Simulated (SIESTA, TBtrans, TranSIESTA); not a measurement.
# Transport through 2 layers of Al in Cu(100), on the host's in-plane sites (partly relaxed at zero bias, lead layers held), part 2 of 4

Which level of theory is enough for the transmission of 2 layers of Al in Cu(100), on the host's in-plane sites (partly relaxed at zero bias, lead layers held)? The current runs along the third cell vector; the first and last atoms are layers of the leads.

SIESTA 5.4.2, TranSIESTA 5.4.2 and TBtrans 5.4.2; PBE, numerical atomic orbitals (DZP), PseudoDojo norm-conserving files converted to PSML; periodic bulk run (the session's first sound run).

So far. Step 2 (Relaxing the channel): One of the self-consistent cycles on the way hit its cap; the geometry one move past that of the least force is carried on. Step 3 (One principal layer of the lead): SIESTA lists orbital radii in bohr. The longest on the lead's atoms, 6.29 bohr, is 3.33 Å, so two such orbitals overlap up to 6.66 Å; the nearest atoms of layers two apart are 9.28 Å apart. The projectors of the pseudopotentials let the Hamiltonian reach a little farther than the overlap.

In doubt: a PseudoDojo file used here is known to give poor structures and forces, which bears on pressures, cells, forces and phonons.

## (4) The junction at zero bias

This step: PBE, numerical atomic orbitals (DZP), PseudoDojo norm-conserving files converted to PSML; open system by non-equilibrium Green functions (TranSIESTA 5.4.2).

System of this step: 2 layers of Al in Cu(100), on the host's in-plane sites as built, then partly relaxed. The cell holds 14 atoms: 12 Cu and 2 Al. Cell: a = 2.574 Å, b = 2.574 Å, c = 26.817 Å, α = 90.0°, β = 90.0°, γ = 90.0°. Regions: left electrode layer, 4 atoms (4 Cu); scattering region, 6 atoms (4 Cu and 2 Al); right electrode layer, 4 atoms (4 Cu). The structure's axis is c.

The scattering region is made self-consistent with the leads attached; the density comes from a contour in the complex plane, and the charge is free to flow in or out.

Input file DEV.fdf:

```
SystemLabel DEV
NumberOfAtoms 14
NumberOfSpecies 2
%block ChemicalSpeciesLabel
  1 29 Cu
  2 13 Al
%endblock ChemicalSpeciesLabel
LatticeConstant 1.0 Ang
%block LatticeVectors
  2.573869 0.000000 0.000000
  0.000000 2.573869 0.000000
  0.000000 0.000000 26.816698
%endblock LatticeVectors
AtomicCoordinatesFormat Ang
%block AtomicCoordinatesAndAtomicSpecies
  0.000000 0.000000 0.910000 1
  1.286934 1.286934 2.730000 1
  0.000000 0.000000 4.550000 1
  1.286934 1.286934 6.370000 1
  0.000000 0.000000 8.191225 1
  1.286934 1.286934 10.138176 1
  0.000000 0.000000 12.102962 2
  1.286934 1.286934 14.713720 2
  0.000000 0.000000 16.678540 1
  1.286934 1.286934 18.625475 1
  0.000000 0.000000 20.446698 1
  1.286934 1.286934 22.266698 1
  0.000000 0.000000 24.086698 1
  1.286934 1.286934 25.906698 1
%endblock AtomicCoordinatesAndAtomicSpecies
XC.Functional GGA
XC.Authors PBE
PAO.BasisSize DZP
PAO.EnergyShift 0.01 Ry
PAO.SplitNorm 0.15
Mesh.Cutoff 300 Ry
ElectronicTemperature 300 K
Spin non-polarized
MaxSCFIterations 200
SCF.MustConverge true
SCF.DM.Tolerance 0.002
SCF.H.Tolerance 0.03 eV
TS.SCF.DM.Tolerance 0.0001
TS.SCF.H.Tolerance 2.205e-04 Ry
SCF.Mixer.Method Pulay
SCF.Mixer.Weight 0.05
SCF.Mixer.History 10
WriteMullikenPop 1
%block kgrid.MonkhorstPack
  10 0 0 0.0
  0 10 0 0.0
  0 0 2 0.0
%endblock kgrid.MonkhorstPack
%block TS.Elecs
  Left
  Right
%endblock TS.Elecs
%block TS.Elec.Left
  HS ELEC.TSHS
  DM-init bulk
  chemical-potential Left
  semi-inf-direction -A3
  electrode-position 1
  bulk true
  Eta 0.0001 eV
  Out-of-core true
  tbt.Out-of-core false
%endblock TS.Elec.Left
%block TS.Elec.Right
  HS ELEC.TSHS
  DM-init bulk
  chemical-potential Right
  semi-inf-direction +A3
  electrode-position end -1
  bulk true
  Eta 0.0001 eV
  Out-of-core true
  tbt.Out-of-core false
%endblock TS.Elec.Right
%block TS.ChemPots
  Left
  Right
%endblock TS.ChemPots
%block TS.ChemPot.Left
  mu V/2
  contour.eq
    begin
      C-Left
      T-Left
    end
%endblock TS.ChemPot.Left
%block TS.Contour.C-Left
  part circle
  from -130.0 eV + V/2 to -10 kT + V/2
  points 40
  method g-legendre
%endblock TS.Contour.C-Left
%block TS.Contour.T-Left
  part tail
  from prev to inf
  points 10
  method g-fermi
%endblock TS.Contour.T-Left
%block TS.ChemPot.Right
  mu -V/2
  contour.eq
    begin
      C-Right
      T-Right
    end
%endblock TS.ChemPot.Right
%block TS.Contour.C-Right
  part circle
  from -130.0 eV - V/2 to -10 kT - V/2
  points 40
  method g-legendre
%endblock TS.Contour.C-Right
%block TS.Contour.T-Right
  part tail
  from prev to inf
  points 10
  method g-fermi
%endblock TS.Contour.T-Right
TS.Elecs.Neglect.Principal true
TS.Contours.Eq.Pole 2.5 eV
%block TS.Contours.nEq
  neq
%endblock TS.Contours.nEq
%block TS.Contour.nEq.neq
  part line
  from -|V|/2 - 5 kT to |V|/2 + 5 kT
  delta 0.02 eV
  method mid-rule
%endblock TS.Contour.nEq.neq
Diag.ParallelOverK true
SaveElectrostaticPotential true
DM.UseSaveDM true
SolutionMethod transiesta
TS.Voltage 0 eV
TS.SCF.dQ.Converge false
TS.Contours.nEq.Eta 0.005 eV
```

On the command line:

```console
> OMP_NUM_THREADS=1 mpirun -n 4 siesta DEV.fdf > dzp.scf0.out
```

The program printed:

```text
[set-up: chosen lines alone; mixer, timer, moment and ruler lines and repeats of a warning are left out throughout]
                           *  WELCOME TO SIESTA  *
reinit: Reading from file DEV.fdf
reinit: System Label: DEV
Semicore shell(s) with  8 electrons included in the valence for Cu
# WARNING: This information might be incomplete!
siesta: System type = bulk
initatomlists: Number of atoms, orbitals, and projectors:     14   254   252
redata: Spin configuration                          = none
redata: Mesh Cutoff                                 =   300.0000 Ry
redata: Max. number of SCF Iter                     =      200
Total number of electrons:   234.000000
siesta: k-grid: Number of k-points = 116
Electrode: Left has very few k-points in the semi-infinite direction, at least 20 is recommended.
ts: Voltage                                         =    0.0000 Volts
ts: Electronic temperature                          =  300.000000 K
ts: Solution method                                 =    BTD
ts:           >> Electrodes <<
ts: >> Left
ts:   Semi-infinite direction for electrode         = negative wrt. E3
ts:   Chemical shift                                =    0.000000 eV
ts:   Electronic temperature                        =  300.000000 K
ts:   Bulk H, S in electrode region                 =    T
ts: >> Right
ts:   Semi-infinite direction for electrode         = positive wrt. E3
ts:   Chemical shift                                =    0.000000 eV
ts:   Electronic temperature                        =  300.000000 K
ts:   Bulk H, S in electrode region                 =    T
ts:            >> Residual contour <<
ts:    Number of poles                              =   16
ts:          >> Equilibrium contour <<
 Left principal cell is perfect!
 Right principal cell is perfect!
Attempting to read DM, EDM from TSDE file... Failed...
Attempting to read DM from file... Failed...
transiesta: Initialization run using siesta
InitMesh: MESH = 30 x 30 x 288 = 259200
InitMesh: Mesh cutoff (required, used) =   300.000   318.769 Ry
[...]
iscf     Eharris(eV)        E_KS(eV)     FreeEng(eV)     dDmax    Ef(eV) dHmax(eV)
   scf:    1   -56385.868179   -60166.426988   -60166.504285  3.097389  3.265407614.808382
   scf:    2    31436.019548   -34352.870539   -34352.882554 12.379393 17.765169**********
   scf:    3   -68638.936888   -61229.645023   -61229.671214 12.769261  3.237770403.808325
   scf:    4   -61603.808238   -61913.174824   -61913.193469  0.340226  1.767786 77.826216
   scf:    5   -61928.399340   -61957.749456   -61957.769683  0.223502  1.586965 63.311414
   scf:    6   -61799.912041   -61933.257893   -61933.273686  0.212251  0.230136109.383184
   scf:    7   -61963.150967   -62009.760914   -62009.773533  0.579496 -0.599508 62.467064
   scf:    8   -62003.762831   -62009.724960   -62009.737670  0.218745 -1.066680 67.996308
   scf:    9   -62025.884400   -62025.623200   -62025.636377  0.024573 -1.664696  4.100807
   scf:   10   -62022.950553   -62024.799007   -62024.814375  0.005992 -1.850549 15.877994
   scf:   11   -62025.463996   -62025.169710   -62025.183869  0.004082 -1.893851 12.606256
   scf:   12   -62025.839413   -62025.543140   -62025.556657  0.002368 -1.884471  8.114139
   scf:   13   -62025.853444   -62025.727514   -62025.740797  0.006687 -1.925150  4.677291
   scf:   14   -62024.699897   -62025.552037   -62025.564296  0.013791 -1.834434  8.844928
   scf:   15   -62025.894608   -62025.823056   -62025.835583  0.008112 -1.914979  1.421638
   scf:   16   -62025.780339   -62025.804910   -62025.817352  0.002962 -1.915674  2.701054
   scf:   17   -62025.835444   -62025.829499   -62025.842064  0.007560 -1.966571  0.431682
   scf:   18   -62025.830356   -62025.830427   -62025.842988  0.002653 -1.972122  0.087472
   scf:   19   -62025.827035   -62025.829225   -62025.841799  0.004206 -1.989763  0.621708
   scf:   20   -62025.824842   -62025.829640   -62025.842066  0.003247 -1.980588  0.567888
   scf:   21   -62025.830809   -62025.830915   -62025.843353  0.003389 -1.995146  0.031408
   scf:   22   -62025.830935   -62025.830927   -62025.843354  0.000750 -1.996501  0.048123
   scf:   23   -62025.830954   -62025.830944   -62025.843363  0.000364 -1.997341  0.010342
SCF Convergence by DM+H criterion
max |DM_out - DM_in|         :     0.0003641835
max |H_out - H_in|      (eV) :     0.0103417051
SCF cycle converged after 23 iterations
[...]
*  WELCOME TO TRANSIESTA  *
[...]
transiesta: Initializing bulk DM in electrodes.
[...]
transiesta: Charge distribution, target =    234.00000
Total charge                  [Q]  :    233.96983
Device                        [D]  :     81.60454
Left                          [E1] :    75.65103
Left                 / device [C1] :     0.35713
Right                         [E2] :    75.65103
Right                / device [C2] :     0.35713
Other                         [O]  :      0.34897
Excess charge                [dQ]  : -3.01729E-02
ts-q:         D        E1        C1        E2        C2         dQ
[... further lines left out ...]
ts-q:    81.614    75.651     0.321    75.651     0.343 -0.716E-01
ts-scf:    8   -73679.034349   -73677.342998   -73677.342998  0.016412 -1.997341  2.415462
ts-q:    81.617    75.651     0.355    75.651     0.361 -0.165E-01
ts-scf:    9   -73678.793982   -73678.064700   -73678.064700  0.010785 -1.997341  0.681056
ts-q:    81.621    75.651     0.362    75.651     0.366  0.830E-04
ts-scf:   10   -73678.468643   -73678.264195   -73678.264195  0.002878 -1.997341  0.259625
ts-q:    81.628    75.651     0.353    75.651     0.354 -0.137E-01
ts-scf:   11   -73677.589300   -73677.930930   -73677.930930  0.003611 -1.997341  0.297247
ts-q:    81.623    75.651     0.359    75.651     0.357 -0.100E-01
ts-scf:   12   -73678.215770   -73678.072939   -73678.072939  0.001577 -1.997341  0.308111
ts-q:    81.625    75.651     0.361    75.651     0.364  0.496E-03
ts-scf:   13   -73678.369812   -73678.220459   -73678.220459  0.002829 -1.997341  0.176489
ts-q:    81.626    75.651     0.365    75.651     0.368  0.992E-02
ts-scf:   14   -73678.529719   -73678.374297   -73678.374297  0.001254 -1.997341  0.340408
ts-q:    81.624    75.651     0.362    75.651     0.362  0.179E-03
ts-scf:   15   -73678.096713   -73678.237427   -73678.237427  0.002325 -1.997341  0.011055
ts-q:    81.624    75.651     0.363    75.651     0.363  0.741E-03
ts-scf:   16   -73678.270481   -73678.253870   -73678.253870  0.000098 -1.997341  0.013993
ts-q:    81.625    75.651     0.364    75.651     0.365  0.547E-02
ts-scf:   17   -73678.393102   -73678.322957   -73678.322957  0.000897 -1.997341  0.138019
ts-q:    81.624    75.651     0.363    75.651     0.363  0.785E-03
ts-scf:   18   -73678.195872   -73678.260191   -73678.260191  0.000970 -1.997341  0.004601
ts-q:    81.624    75.651     0.363    75.651     0.363  0.699E-03
ts-scf:   19   -73678.263422   -73678.261820   -73678.261820  0.000088 -1.997341  0.001702
SCF Convergence by DM+H criterion
max |DM_out - DM_in|         :     0.0000877347
max |H_out - H_in|      (eV) :     0.0017015140
     Q(TS) - Q(dev)          :     0.0006991561
SCF cycle converged after 19 iterations
[...]
siesta: E_KS(eV) =           -62025.7303
[...]
Max    0.403328    constrained
[...]
Max    0.403328    constrained
[...]
transiesta: Charge distribution, target =    234.00000
Total charge                  [Q]  :    234.00070
Device                        [D]  :     81.62435
Left                          [E1] :    75.65103
Left                 / device [C1] :     0.36265
Right                         [E2] :    75.65103
Right                / device [C2] :     0.36266
Other                         [O]  :      0.34897
Excess charge                [dQ]  :  6.99156E-04
[...]
siesta: Final energy (eV):
siesta:  Band Struct. =   -8652.169817
siesta:       Kinetic =   28424.403584
siesta:       Hartree =   60067.772656
siesta:         Edftu =       0.000000
siesta:       Eso     =       0.000000
siesta:    Ext. field =       0.000000
siesta:         Exch. =   -7277.793558
siesta:         Corr. =    -391.780455
siesta:     Bulk bias =       0.000000
siesta:   Exch.-corr. =   -7669.574014
siesta:  Ion-electron = -149283.549592
siesta:       Ion-ion =    6435.217115
siesta:       Ekinion =       0.000000
siesta: D3 dispersion =       0.000000
siesta:         Total =  -62025.730251
ts:         E-dN  =       0.000000
ts:     Band Stru =   -2915.213014
ts:       Kinetic =    9508.088289
ts:      Ion-elec = -142019.765866
ts:         Total =  -73678.261820
siesta:         Fermi =      -1.997341
siesta: Atomic forces (eV/Ang):
siesta:      1   -0.000000   -0.000000   -0.008324
siesta:      2    0.000000    0.000000    0.005040
siesta:      3   -0.000000    0.000000    0.045609
siesta:      4    0.000001    0.000001   -0.093178
siesta:      5   -0.000001   -0.000000    0.403328
siesta:      6   -0.000001   -0.000000    0.038453
siesta:      7    0.000001   -0.000001    0.284807
siesta:      8    0.000002    0.000000   -0.284719
siesta:      9   -0.000002   -0.000002   -0.038595
siesta:     10    0.000001    0.000002   -0.403062
siesta:     11    0.000001   -0.000000    0.092966
siesta:     12    0.000000    0.000001   -0.045601
siesta:     13   -0.000000   -0.000000   -0.005042
siesta:     14    0.000001    0.000001    0.008319
siesta: ----------------------------------------
siesta:    Tot    0.000002    0.000002   -0.000000
[...]
WARNING: BASIS_ENTHALPY and BASIS_HARRIS_ENTHALPY files are deprecated. They will be removed in future releases.
[...]
Mulliken Atomic Populations:
Atom #   charge [q] valence [e]  Species
     1    -0.000001   19.000001  Cu
     2    -0.000003   19.000003  Cu
     3     0.000302   18.999698  Cu
     4    -0.007141   19.007141  Cu
     5    -0.056350   19.056350  Cu
     6     0.328069   18.671931  Cu
     7    -0.265223    3.265223  Al
     8    -0.265216    3.265216  Al
     9     0.328057   18.671943  Cu
    10    -0.056346   19.056346  Cu
    11    -0.007145   19.007145  Cu
    12     0.000304   18.999696  Cu
    13    -0.000005   19.000005  Cu
    14     0.000001   18.999999  Cu
--------------------
 Total    -0.000699
[...]
Job completed
Job completed
```

Run time: 3.1 min. Hardware: 4 MPI ranks of Arm Neoverse V1, shared host; peak memory 0.93 GiB.

Numbers from this step:

```yaml
orbitals: 254
excess_charge_of_the_open_region: 6.99e-4 e
```

The open region is not held to a fixed charge; it ends 7.0e-4 electron over neutrality, which is small.

[end of part 2 of 4]

[Logs are printed without paths, hosts, clocks, repeated set-up lines and the standing remarks that a program may print on its own settings, such as how far it seeks lower states.]

[Hosts, paths, dates, database ids (printed as entryN), source tags and the programs' standing remarks are cut or masked in the printed files.]

[The hand estimate by Mott's formula is printed only where it lies within 25 % of the full integral.]
